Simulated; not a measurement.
Records of electronic-structure calculations.

```
Phonons of Ti2W in the C11b ordering
1.0
     3.22789    0.00000    0.00000
     0.00000    3.22789    0.00000
     1.61395    1.61395    4.80648
W Ti
1 2
Direct
  0.00000 0.00000 0.00000
  0.65347 0.65347 0.69306
  0.34653 0.34653 0.30694
# method: DFT PBE, scalar-relativistic, plane waves, PAW
# program: unnamed code
# settings of one run: cutoff 420 eV, 8×8×8 k-mesh, Methfessel-Paxton occupations, smearing width 0.2 eV, 2×2×2 q-mesh
# cost: 7 runs, 3.5 min in all on 4 threads of Intel Xeon Platinum 8488C (Sapphire Rapids), shared host (the runs of this entry)
# notes: The structure was built from a prototype and need not be the compound’s stable phase. The program’s warnings: phonon interpolation lacks quadrupole term and vibrations at or below zero. No spin–orbit coupling, which matters for W. The structure is a hand-built model. The structure was built by hand as an ordered model, and its stability against other phases was not tested.
# phonon run of the rows without a label of their own: PBE, q 2×2×2, k 8×8×8
# softest mode on the q mesh: 31.9 cm⁻¹ at q = (0.5, 0, 0)
# highest frequency, solved or plainly interpolated: 262 cm⁻¹
```

[Logs are printed without paths, hosts, clocks, repeated set-up lines and the standing remarks that a program may print on its own settings, such as how far it seeks lower states.]

[Hosts, paths, dates, database ids (printed as entryN), source tags and the programs' standing remarks are cut or masked in the printed files.]
